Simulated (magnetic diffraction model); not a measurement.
# Solving a magnetic structure from powder neutron data: VSnB₂S₆

Space group R-3 (no. 148), a = 5.8170 Å, c = 18.9320 Å.

| site | atom | x | y | z |
| --- | --- | --- | --- | --- |
| 3b | Sn | 1/3 | 2/3 | 1/6 |
| 3a | V | 0 | 0 | 0 |
| 18f | S | 0.2886 | 0.2952 | 0.2448 |
| 6c | B | 0 | 0 | 0.2432 |

The compound is invented for this exercise: a known structure type with other elements, its cell scaled to their sizes and not relaxed.

Only V is taken to order (form factors of V4+); orders and moment sizes are assumed, and not adapted to the symmetry. Radiation: neutrons of λ = 1.594 Å (absorption by B left out), 3° to 50°; isotropic B of 0.14 Å² (Sn), 0.2 Å² (V), 0.2 Å² (S) and 0.28 Å² (B). The intensities are simulated: I ∝ L Σ (|F_N|² + |F_M⊥|²) for unpolarised neutrons, with F_M = 2.695 fm/μB × Σ f(s) S exp(2πi Q·r) exp(−B s²) at Q = H ± k (one set where k and −k are equivalent), only the part normal to Q counting and L = 1/(sin²θ cos θ). For collinear order S is the moment m, which repeats by lattice and centring translations R with the sign exp(−2πi k·R). Form factors are spin-only for 3d ions and dipole or tabulated for f ions, scattering lengths are Sears's of 1992, and absorption is left out. A label names one of the reflections at its angle. The strongest nuclear line in the range is 100, and lines under 0.2 are left out.

Above the ordering temperature:

```
2θ (°)     index      I
 14.51   (0 0 3)   28.1
 18.84   (1 0 1)   22.1
 20.65   (0 1 2)   25.0
 26.72   (1 0 4)  100.0
 29.26   (0 0 6)   34.6
 30.53   (0 1 5)    2.9
 31.81   (1 1 0)   14.5
 35.12   (1 1 3)   79.4
 37.23   (0 2 1)    4.3
 39.08   (1 0 7)   13.6
 42.01   (0 2 4)   17.1
 43.69   (0 1 8)   37.2
 43.76   (1 1 6)    4.1
 44.67   (2 0 5)    3.8
 49.76  (3 -1 1)   15.0
```

Below it (cell unchanged):

```csv
2θ (°),I
14.51,29.7
18.84,23.5
20.65,26.3
26.72,100.8
29.26,34.9
30.53,3.5
31.81,14.8
35.12,80.0
37.23,4.5
38.23,0.2
39.08,13.9
42.01,17.3
43.69,37.4
43.76,4.4
44.53,0.2
44.67,3.9
49.76,15.1
```

**Question.** Find the propagation vector, then choose among these models:
A. collinear moments along [001], 0.9 μB on V
B. collinear moments along [120], 0.9 μB on V
C. collinear moments along [101], 0.9 μB on V

No line moves, and magnetic intensity falls on nuclear lines such as the one at 14.51°, so the magnetic cell equals the chemical primitive cell: k = 0.

Magnetic intensity, observed (below minus above) and for each model:

| 2θ (°) | index | observed | A | B | C |
| --- | --- | --- | --- | --- | --- |
| 14.51 | (0 0 3) | 1.6 | <0.2 | 1.6 | 0.1 |
| 18.84 | (1 0 1) | 1.4 | 2.4 | 1.4 | 2.3 |
| 20.65 | (0 1 2) | 1.3 | 1.6 | 1.3 | 1.6 |
| 26.72 | (1 0 4) | 0.8 | 0.5 | 0.8 | 0.5 |
| 30.53 | (0 1 5) | 0.6 | 0.3 | 0.6 | 0.3 |
| 31.81 | (1 1 0) | 0.3 | 0.6 | 0.3 | 0.6 |
| 35.12 | (1 1 3) | 0.6 | 0.8 | 0.6 | 0.8 |

Model B matches.

The structure used: k = (0 0 0), collinear moments along [120], 0.9 μB on V.

[Logs are printed without paths, hosts, clocks, repeated set-up lines and the standing remarks that a program may print on its own settings, such as how far it seeks lower states.]
